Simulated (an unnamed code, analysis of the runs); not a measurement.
# linear Sc chain: one bond drawn out, part 4 of 5

Aim: how does the conductance of a linear Sc chain fall as one bond is opened?

unnamed code; DFT revPBE, plane waves, PAW; relaxation of a chain's period (the session's first sound run).

So far, conductance of the junction (G₀): step 4 (transmission between the leads, stretch of the bond -0.2 Å) 2.33; step 5 (stretch of the bond 0.3 Å) 2.20; step 7 (stretch of the bond 0.7 Å) 1.53; step 8 (stretch of the bond 1.2 Å) 1.07; step 9 (stretch of the bond 1.8 Å) 0.614.

## (10) Landauer integrals

This step: Landauer integrals over the computed T(E), interpolated linearly between its energies (analysis of the runs above).

This step gave:

```
conductance at 300 K, interpolated from T(E) : 0.6150 G₀
thermopower at 300 K                         : 2.368 μV/K
Lorenz number over L0                        : 1.032
spin polarisation of the transmission        : 13.84 %
```

T(E) held rigid; rough near sharp steps of T(E). Conductance at 300 K against shift of the leads' level:

| shift of the leads' level (eV) | conductance at 300 K (G₀) |
| --- | --- |
| -1.65 | 0.166 |
| -1.55 | 0.215 |
| -1.45 | 0.258 |
| -1.40 | 0.285 |
| -1.30 | 0.364 |
| -1.20 | 0.477 |
| -1.10 | 0.581 |
| -1.05 | 0.617 |
| -0.95 | 0.662 |
| -0.85 | 0.690 |
| -0.75 | 0.720 |
| -0.65 | 0.758 |
| -0.60 | 0.781 |
| -0.50 | 0.808 |
| -0.40 | 0.801 |
| -0.30 | 0.777 |
| -0.20 | 0.726 |
| -0.15 | 0.694 |
| -0.05 | 0.633 |
| 0.05 | 0.614 |
| 0.15 | 0.627 |
| 0.20 | 0.642 |
| 0.30 | 0.653 |
| 0.40 | 0.711 |
| 0.50 | 0.853 |
| 0.60 | 0.992 |
| 0.65 | 1.12 |
| 0.75 | 1.36 |
| 0.85 | 1.18 |
| 0.95 | 1.10 |
| 1.05 | 1.09 |
| 1.10 | 1.14 |
| 1.20 | 1.04 |
| 1.30 | 0.705 |
| 1.40 | 0.541 |
| 1.45 | 0.516 |
| 1.55 | 0.493 |
| 1.65 | 0.346 |

T(E) held rigid; rough near sharp steps of T(E). The thermopower at 300 K by shift of the leads' level:

| shift of the leads' level (eV) | thermopower at 300 K (μV/K) |
| --- | --- |
| -1.65 | -22.6 |
| -1.55 | -15.3 |
| -1.40 | -15.7 |
| -1.30 | -19.9 |
| -1.20 | -17.6 |
| -1.10 | -10.6 |
| -0.95 | -3.70 |
| -0.85 | -2.96 |
| -0.75 | -3.33 |
| -0.65 | -4.23 |
| -0.50 | -0.587 |
| -0.40 | 1.36 |
| -0.30 | 3.53 |
| -0.15 | 6.79 |
| -0.05 | 5.49 |
| 0.05 | -0.862 |
| 0.15 | -2.63 |
| 0.30 | -2.56 |
| 0.40 | -11.2 |
| 0.50 | -12.3 |
| 0.65 | -20.7 |
| 0.75 | -0.0631 |
| 0.85 | 9.91 |
| 0.95 | 1.56 |
| 1.10 | -7.75 |
| 1.20 | 23.9 |
| 1.30 | 27.2 |
| 1.40 | 11.7 |
| 1.55 | 9.79 |
| 1.65 | 29.3 |

The two levels move by half the bias each and T(E) is held rigid. The current from the zero-bias T(E) by bias:

| bias (V) | current from the zero-bias T(E) (μA) |
| --- | --- |
| 0.000 | 0 |
| 0.100 | 4.79 |
| 0.200 | 9.69 |
| 0.300 | 14.7 |
| 0.400 | 19.9 |
| 0.500 | 25.3 |
| 0.600 | 30.8 |
| 0.700 | 36.4 |
| 0.800 | 42.2 |
| 0.900 | 48.2 |
| 1.000 | 54.4 |
| 1.100 | 61.0 |
| 1.200 | 67.8 |
| 1.300 | 74.8 |
| 1.400 | 82.4 |
| 1.500 | 90.4 |
| 1.600 | 98.3 |
| 1.700 | 106 |
| 1.800 | 113 |
| 1.900 | 120 |
| 2.000 | 127 |

The thermopower is 2.37 μV/K. The Lorenz ratio is 1.03, where the Wiedemann-Franz law gives 1. Moving the level by up to 0.1 eV either way gives -1.3 to 6.7 μV/K.

## (11) The open system, stretch of the bond 2.5 Å

This step: DFT revPBE, plane waves, PAW; transmission of a junction in a chain (unnamed code).

The bond is now opened by 2.5 Å, the other bonds kept.

The cell differs from the one that the last finished run ended in (c 37.589 → 38.289 Å).

The input, input.yaml:

```yaml
crystal:
  lattice:
    - [7.5, 0.0, 0.0]
    - [0.0, 7.5, 0.0]
    - [0.0, 0.0, 38.2888926251]
  atoms:
    - { symbol: Sc, position: [0.5, 0.5, 0.0], spin: 1.06 }
    - { symbol: Sc, position: [0.5, 0.5, 0.077892243], spin: 1.06 }
    - { symbol: Sc, position: [0.5, 0.5, 0.155784485], spin: 1.06 }
    - { symbol: Sc, position: [0.5, 0.5, 0.233676728], spin: 1.06 }
    - { symbol: Sc, position: [0.5, 0.5, 0.311568971], spin: 1.06 }
    - { symbol: Sc, position: [0.5, 0.5, 0.389461214], spin: 1.06 }
    - { symbol: Sc, position: [0.5, 0.5, 0.532646544], spin: 1.06 }
    - { symbol: Sc, position: [0.5, 0.5, 0.610538786], spin: 1.06 }
    - { symbol: Sc, position: [0.5, 0.5, 0.688431029], spin: 1.06 }
    - { symbol: Sc, position: [0.5, 0.5, 0.766323272], spin: 1.06 }
    - { symbol: Sc, position: [0.5, 0.5, 0.844215515], spin: 1.06 }
    - { symbol: Sc, position: [0.5, 0.5, 0.922107757], spin: 1.06 }
magnetization:
  spin_polarized: true
kpoints:
  mp_grid: { grid: [1, 1, 4] }
scf:
  occupations: { method: fermi_dirac, width: 0.05 }
hamiltonian:
  xc: revpbe
output:
  transmission:
    e_range: [-2, 2]
    de: 0.035
    kmesh: [1, 1]
    reduced_basis: true
    leads: [[11, 0]]
  dos: { projected: true, e_range: [-4, 3] }
  write_potential: true
  write_density: true
  volumetric_format: npy
```

The run is started by

```sh
$ dft run input.yaml --threads 4 --pin off --max-ram 8192MiB --backend cpu --events-out ev --progress --plain --runs-dir out
```

Numbers of over 12 decimals in the logs are rounded to 6 here.

The program printed:

```text
[...]
Crystal: 12 atoms, lattice volume = 2153.750 Å³
Basis set: ecut = 420 eV, 42119 PW (Γ)
Bands: 87, of which v1, the nominal top of the filled ones, is band 66 counted from 1 (65 counted from 0)
Symmetry: 16 space group operations
[...]
k-points: 3 of 4
[...]
Starting moments: Σ|m| = 12.72 μB on 12 of 12 sites
[...]
filled         : 11.1 meV under the level at which it is neutral
    channels       : 4.000000e0 up, 1.000000e0 down
[...]
junction   : crystal 0 to crystal 0, -1.49 to 33.82 Å
    transmission   : 3.154203e-1 up, 1.953984e-1 down
[...]
conductance    : 3.5617e13 S/m² at 300 K (3.5643e13 on every other energy)
[...]
resistance     : 2.4551e-2 Ω µm² beyond half of each lead's own
[key lines of the parts left out:]
SCF converged after 37 iterations
Magnetization: 20.1060 μB (76.0530 up, 55.9470 down)
Free energy (F): -25634.101118 eV
Fermi energy:    -1.040818 eV
```

The job ended after 62 s (4 threads of AMD EPYC 9R45, shared host; peak memory 4.4 GiB; 3.8 min of CPU time).

The transmission by energy, zero at the Fermi level:

| energy (eV) | spin up | spin down |
| --- | --- | --- |
| -2.00 | 0.0296 | 0 |
| -1.90 | 0.0326 | 0.00314 |
| -1.79 | 0.0376 | 0.0110 |
| -1.69 | 0.0441 | 0.0297 |
| -1.58 | 0.0511 | 0.0592 |
| -1.48 | 0.0579 | 0.0768 |
| -1.37 | 0.0646 | 0.0984 |
| -1.23 | 0.0765 | 0.193 |
| -1.12 | 0.0908 | 0.348 |
| -1.02 | 0.113 | 0.505 |
| -0.92 | 0.145 | 0.552 |
| -0.81 | 0.189 | 0.541 |
| -0.70 | 0.237 | 0.552 |
| -0.60 | 0.282 | 0.599 |
| -0.49 | 0.308 | 0.642 |
| -0.39 | 0.306 | 0.618 |
| -0.28 | 0.302 | 0.496 |
| -0.18 | 0.300 | 0.344 |
| -0.07 | 0.305 | 0.237 |
| -0.01 | 0.315 | 0.195 |
| 0.07 | 0.345 | 0.172 |
| 0.17 | 0.384 | 0.163 |
| 0.28 | 0.435 | 0.179 |
| 0.38 | 0.489 | 0.195 |
| 0.48 | 0.549 | 0.367 |
| 0.59 | 0.623 | 0.591 |
| 0.69 | 0.733 | 1.31 |
| 0.80 | 0.834 | 0.910 |
| 0.91 | 0.907 | 0.967 |
| 1.01 | 0.973 | 1.01 |
| 1.11 | 0.0668 | 1.35 |
| 1.19 | 0.840 | 1.08 |
| 1.22 | 0.802 | 1.00 |
| 1.36 | 0 | 1.03 |
| 1.47 | 0 | 0.958 |
| 1.57 | 0 | 0.841 |
| 1.68 | 0 | 0.334 |
| 1.78 | 0.0152 | 0.449 |
| 1.89 | 0.0621 | 0.947 |
| 1.99 | 0.0994 | 0.416 |

The conductance is 0.259 G₀, with 4 spin-up and 1 spin-down channels open in the lead. The conductance is 0.42 times that of the last run that gave one. The lead's Hamiltonian steps by 79.4 meV, which the program calls too much for a lead. The largest term of the program's error estimate is 15 %.

## (12) The open system, stretch of the bond 3.3 Å

The bond is now opened by 3.3 Å, the other bonds kept.

The cell differs from the one that the last finished run ended in (c 38.289 → 39.089 Å).

input.yaml, the sections that differ from step 11:

```yaml
crystal:
  lattice:
    - [7.5, 0.0, 0.0]
    - [0.0, 7.5, 0.0]
    - [0.0, 0.0, 39.0888926251]
  atoms:
    - { symbol: Sc, position: [0.5, 0.5, 0.0], spin: 1.06 }
    - { symbol: Sc, position: [0.5, 0.5, 0.076298087], spin: 1.06 }
    - { symbol: Sc, position: [0.5, 0.5, 0.152596173], spin: 1.06 }
    - { symbol: Sc, position: [0.5, 0.5, 0.22889426], spin: 1.06 }
    - { symbol: Sc, position: [0.5, 0.5, 0.305192347], spin: 1.06 }
    - { symbol: Sc, position: [0.5, 0.5, 0.381490434], spin: 1.06 }
    - { symbol: Sc, position: [0.5, 0.5, 0.54221148], spin: 1.06 }
    - { symbol: Sc, position: [0.5, 0.5, 0.618509566], spin: 1.06 }
    - { symbol: Sc, position: [0.5, 0.5, 0.694807653], spin: 1.06 }
    - { symbol: Sc, position: [0.5, 0.5, 0.77110574], spin: 1.06 }
    - { symbol: Sc, position: [0.5, 0.5, 0.847403827], spin: 1.06 }
    - { symbol: Sc, position: [0.5, 0.5, 0.923701913], spin: 1.06 }
# magnetization, kpoints, scf, hamiltonian, output: as in step 11
```

The program printed:

```text
[...]
Crystal: 12 atoms, lattice volume = 2198.750 Å³
Basis set: ecut = 420 eV, 43067 PW (Γ)
Bands: 87, of which v1, the nominal top of the filled ones, is band 66 counted from 1 (65 counted from 0)
Symmetry: 16 space group operations
[...]
k-points: 3 of 4
[...]
Starting moments: Σ|m| = 12.72 μB on 12 of 12 sites
[...]
filled         : 10.4 meV under the level at which it is neutral
    channels       : 4.000000e0 up, 1.000000e0 down
[...]
junction   : crystal 0 to crystal 0, -1.49 to 34.62 Å
    transmission   : 9.725765e-2 up, 5.619635e-2 down
[...]
conductance    : 1.0719e13 S/m² at 300 K (1.0731e13 on every other energy)
[...]
resistance     : 8.9960e-2 Ω µm² beyond half of each lead's own
[key lines of the parts left out:]
SCF converged after 34 iterations
Magnetization: 20.0517 μB (76.0259 up, 55.9741 down)
Free energy (F): -25634.041226 eV
Fermi energy:    -1.073598 eV
```

It took 64 s on 4 threads; peak memory 4.5 GiB.

The conductance is 0.0778 G₀, with 4 spin-up and 1 spin-down channels open in the lead. The conductance is 0.30 times that of the last run that gave one. The lead's Hamiltonian steps by 86.8 meV, which the program calls too much for a lead. The largest term of the program's error estimate is 16 %.

## (13) Transmission, stretch of the bond 4.2 Å

The bond is now opened by 4.2 Å, the other bonds kept.

The cell differs from the one that the last finished run ended in (c 39.089 → 39.989 Å).

input.yaml, the sections that differ from step 12:

```yaml
crystal:
  lattice:
    - [7.5, 0.0, 0.0]
    - [0.0, 7.5, 0.0]
    - [0.0, 0.0, 39.9888926251]
  atoms:
    - { symbol: Sc, position: [0.5, 0.5, 0.0], spin: 1.06 }
    - { symbol: Sc, position: [0.5, 0.5, 0.074580903], spin: 1.06 }
    - { symbol: Sc, position: [0.5, 0.5, 0.149161806], spin: 1.06 }
    - { symbol: Sc, position: [0.5, 0.5, 0.223742709], spin: 1.06 }
    - { symbol: Sc, position: [0.5, 0.5, 0.298323612], spin: 1.06 }
    - { symbol: Sc, position: [0.5, 0.5, 0.372904515], spin: 1.06 }
    - { symbol: Sc, position: [0.5, 0.5, 0.552514582], spin: 1.06 }
    - { symbol: Sc, position: [0.5, 0.5, 0.627095485], spin: 1.06 }
    - { symbol: Sc, position: [0.5, 0.5, 0.701676388], spin: 1.06 }
    - { symbol: Sc, position: [0.5, 0.5, 0.776257291], spin: 1.06 }
    - { symbol: Sc, position: [0.5, 0.5, 0.850838194], spin: 1.06 }
    - { symbol: Sc, position: [0.5, 0.5, 0.925419097], spin: 1.06 }
# magnetization, kpoints, scf, hamiltonian, output: as in step 12
```

The program printed:

```text
[...]
Crystal: 12 atoms, lattice volume = 2249.375 Å³
Basis set: ecut = 420 eV, 44037 PW (Γ)
Bands: 87, of which v1, the nominal top of the filled ones, is band 66 counted from 1 (65 counted from 0)
Symmetry: 16 space group operations
[...]
k-points: 3 of 4
[...]
Starting moments: Σ|m| = 12.72 μB on 12 of 12 sites
[...]
filled         : 9.8 meV under the level at which it is neutral
    channels       : 4.000000e0 up, 1.000000e0 down
[...]
junction   : crystal 0 to crystal 0, -1.49 to 35.52 Å
    transmission   : 2.362396e-2 up, 1.325407e-2 down
[...]
conductance    : 2.5804e12 S/m² at 300 K (2.5837e12 on every other energy)
[...]
resistance     : 3.8428e-1 Ω µm² beyond half of each lead's own
[key lines of the parts left out:]
SCF converged after 37 iterations
Magnetization: 20.0386 μB (76.0193 up, 55.9807 down)
Free energy (F): -25634.025108 eV
Fermi energy:    -1.112332 eV
```

Run time: 67 s. Hardware: 4 threads; peak memory 4.6 GiB; 4.1 min of CPU time.

The conductance is 0.0187 G₀, with 4 spin-up and 1 spin-down channels open in the lead. The conductance is 0.24 times that of the last run that gave one. The lead's Hamiltonian steps by 89.3 meV, which the program calls too much for a lead. The largest term of the program's error estimate is 15 %.

## (14) Comparing the runs

Times are for 4 threads of AMD EPYC 9R45, shared host. The series side by side:

| no. | stretch of the bond (Å) | conductance at 300 K (G₀) | time | memory (GiB) |
| --- | --- | --- | --- | --- |
| 1 | -0.2 | 2.327 | 36 s | 4.1 |
| 2 | 0.3 | 2.195 | 44 s | 4.2 |
| 3 | 0.7 | 1.525 | 47 s | 4.2 |
| 4 | 1.2 | 1.068 | 51 s | 4.3 |
| 5 | 1.8 | 0.6145 | 49 s | 4.3 |
| 6 | 2.5 | 0.2586 | 62 s | 4.4 |
| 7 | 3.3 | 0.07782 | 64 s | 4.5 |
| 8 | 4.2 | 0.01873 | 67 s | 4.6 |

The runs together, line spin up. Table of transmission, spin up by energy, zero at the Fermi level:

| energy (eV) | -0.2 | 0.3 | 1.2 | 1.8 | 3.3 | 4.2 |
| --- | --- | --- | --- | --- | --- | --- |
| -2.000 | 0.989 | 0.962 | 0.384 | 0.124 | 0.00528 | 7.2e-4 |
| -1.790 | 0.993 | 0.973 | 0.448 | 0.153 | 0.00696 | 9.9e-4 |
| -1.615 | 0.995 | 0.980 | 0.514 | 0.190 | 0.00938 | 0.00140 |
| -1.405 | 0.996 | 0.984 | 0.583 | 0.233 | 0.0124 | 0.00194 |
| -1.195 | 0.996 | 0.987 | 0.649 | 0.287 | 0.0167 | 0.00276 |
| -0.985 | 0.997 | 0.990 | 0.727 | 0.384 | 0.0273 | 0.00480 |
| -0.810 | 2.29 | 1.96 | 0.826 | 0.502 | 0.0463 | 0.00868 |
| -0.600 | 2.84 | 2.71 | 1.07 | 0.645 | 0.0775 | 0.0158 |
| -0.390 | 3.23 | 2.92 | 1.06 | 0.665 | 0.0898 | 0.0196 |
| -0.215 | 3.51 | 3.20 | 1.11 | 0.664 | 0.0901 | 0.0209 |
| -0.005 | 3.45 | 3.16 | 1.14 | 0.687 | 0.0973 | 0.0236 |
| 0.205 | 5.43 | 5.01 | 1.82 | 0.918 | 0.134 | 0.0347 |
| 0.415 | 5.39 | 4.82 | 1.45 | 0.930 | 0.188 | 0.0532 |
| 0.520 | 5.53 | 5.03 | 1.45 | 0.974 | 0.219 | 0.0638 |
| 0.590 | 5.61 | 4.80 | 1.41 | 1.00 | 0.248 | 0.0732 |
| 0.695 | 5.33 | 3.98 | 1.28 | 1.04 | 0.316 | 0.0962 |
| 0.800 | 3.03 | 2.32 | 1.13 | 1.04 | 0.408 | 0.132 |
| 1.010 | 1.85 | 1.67 | 0.976 | 0.992 | 0.627 | 0.242 |
| 1.115 | 1.73 | 1.50 | 0.616 | 0.465 | 0.402 | 0.160 |
| 1.150 | 1.70 | 1.46 | 0.666 | 0.671 | 0.815 | 0.396 |
| 1.185 | 1.64 | 1.39 | 0.634 | 0.658 | 0.923 | 0.477 |
| 1.395 | 0 | 0 | 0 | 0 | 0 | 0 |
| 1.605 | 0 | 0 | 0 | 0 | 0 | 0 |
| 1.815 | 0.488 | 0.998 | 0.214 | 0.0867 | 0.00686 | 0.00140 |

## (15) Fit

This step: exponential fit of the tunnelling conductance (analysis of the runs above).

A straight line through the logarithm tests for exponential decay.

The conductance of the junction by stretch of one bond:

| stretch of one bond (Å) | conductance of the junction (G₀) |
| --- | --- |
| 1.800 | 0.614 |
| 2.500 | 0.259 |
| 3.300 | 0.0778 |
| 4.200 | 0.0187 |

Least-squares line through the logarithm of the conductance of the junction (ln values against stretch of one bond). The fit:

| slope | intercept | r.m.s. residual | points |
| --- | --- | --- | --- |
| -1.463 | 2.224 | 0.06773 | 4 |

By hand, from the two widest gaps: β = ln(0.0778 / 0.0187) / 0.9 Å = 1.58 per Å. With G ∝ exp(−2κd), κ = 0.791 Å⁻¹, and a flat barrier of ħ²κ²/2m = 3.81 eV·Å² × κ² = 2.38 eV would give it.

[end of part 4 of 5]

[Logs are printed without paths, hosts, clocks, repeated set-up lines and the standing remarks that a program may print on its own settings, such as how far it seeks lower states.]

[Hosts, paths, dates, database ids (printed as entryN), source tags and the programs' standing remarks are cut or masked in the printed files.]
